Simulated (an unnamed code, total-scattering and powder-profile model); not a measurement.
## The PDF of SrCu₂Pb₂

Space group I4/mmm (no. 139), a = 4.5777 Å, c = 11.2895 Å.

| site | atom | x | y | z |
| --- | --- | --- | --- | --- |
| 4e | Pb | 1/2 | 1/2 | 0.1340 |
| 2a | Sr | 0 | 0 | 0 |
| 4d | Cu | 1/2 | 0 | 1/4 |

The structure is made up (other elements in a known structure type) and was relaxed with DFT (PBEsol) in that symmetry; it need not be stable.

Simulated PDF in the usual small-box form: Gaussian pair peaks weighted by bi bj/⟨b⟩² (atomic numbers for X-rays), the baseline −4πρ₀r, resolution damping and a Fourier cut at Qmax. Settings: X-ray weights (bi = Z), Uiso Pb 0.0062, Sr 0.009, Cu 0.0101 Å², Qmax 30 Å⁻¹, Qdamp 0.04 Å⁻¹, Qbroad 0 Å⁻¹, δ₂ 1 Å², r up to 12.0 Å.

Q: Where are the maxima of G(r), and which pairs make the first ones?

| maximum (Å) | G (Å⁻²) | heaviest pairs near it |
| --- | --- | --- |
| 2.64 | 2.2 | Pb–Cu 2.637 Å, 4 per Pb on average |
| 3.58 | 2.5 | Pb–Sr 3.573 Å, 4 per Pb on average; Sr–Cu 3.634 Å, 8 per Sr on average |
| 4.16 | 2.0 | Pb–Pb 4.164 Å, 4 per Pb on average; Pb–Sr 4.132 Å, 1 per Pb on average |

Weights bi bj/⟨b⟩² an atom pair: Pb–Pb 2.49, Pb–Sr 1.15, Pb–Cu 0.88, Sr–Sr 0.53, Sr–Cu 0.41, Cu–Cu 0.31.

Further pairs under 3.3 Å, not among the heaviest above: Pb–Pb 3.025 Å, 1 per Pb; Cu–Cu 3.237 Å, 4 per Cu.

Maxima of clear prominence from the shortest distance on, r in Å (G in Å⁻²): 2.64 (2.2), 3.58 (2.5), 4.16 (2.0), 4.58 (1.4), 5.37 (1.3), 6.51 (5.0), 7.34 (1.9), 7.68 (1.4), 8.56 (-0.1), 9.20 (6.4), 10.25 (1.4), 10.68 (-1.0), 11.25 (2.1), 11.73 (1.0).

r in Å, G in Å⁻²: 0.90 -0.5, 1.05 -0.6, 1.20 -0.6, 1.35 -0.7, 1.50 -0.8, 1.65 -0.9, 1.80 -1.0, 1.95 -1.0, 2.10 -1.1, 2.25 -1.2, 2.40 -0.8, 2.55 1.4, 2.70 1.7, 2.85 -0.5, 3.00 -0.3, 3.15 -0.7, 3.30 -1.0, 3.45 0.7, 3.60 2.5, 3.75 -0.1, 3.90 -1.5, 4.05 0.5, 4.20 1.7, 4.35 -0.8, 4.50 0.6, 4.65 0.8, 4.80 -0.7, 4.95 -0.8, 5.10 -1.0, 5.25 0.8, 5.40 1.3, 5.55 -0.1, 5.70 -1.7, 5.85 -1.6, 6.00 -1.7, 6.15 -1.1, 6.30 -0.4, 6.45 4.1, 6.60 3.4, 6.75 -0.2, 6.90 -1.5, 7.05 -0.4, 7.20 1.2, 7.35 1.9, 7.50 0.6, 7.65 1.4, 7.80 -0.6, 7.95 -3.2, 8.10 -2.6, 8.25 -1.5, 8.40 -0.5, 8.55 -0.1, 8.70 -0.9, 8.85 -2.8, 9.00 -1.3, 9.15 5.6, 9.30 4.2, 9.45 0.7, 9.60 0.7, 9.75 0.2, 9.90 -0.6, 10.05 -0.3, 10.20 1.2, 10.35 0.5, 10.50 -1.3, 10.65 -1.0, 10.80 -1.6, 10.95 -2.2, 11.10 -0.4, 11.25 2.1, 11.40 -0.4, 11.55 -0.7, 11.70 0.9, 11.85 0.2, 12.00 -0.4

Cost of the run (unnamed code, cell relaxation, PBEsol, spin-polarised, SrCu2Pb2, 5 atoms, k-mesh 8×8×8, cutoff 420 eV): 51 s of wall time on 4 threads of Arm Neoverse V2, shared host.

[A formula made up here can match a known compound.]
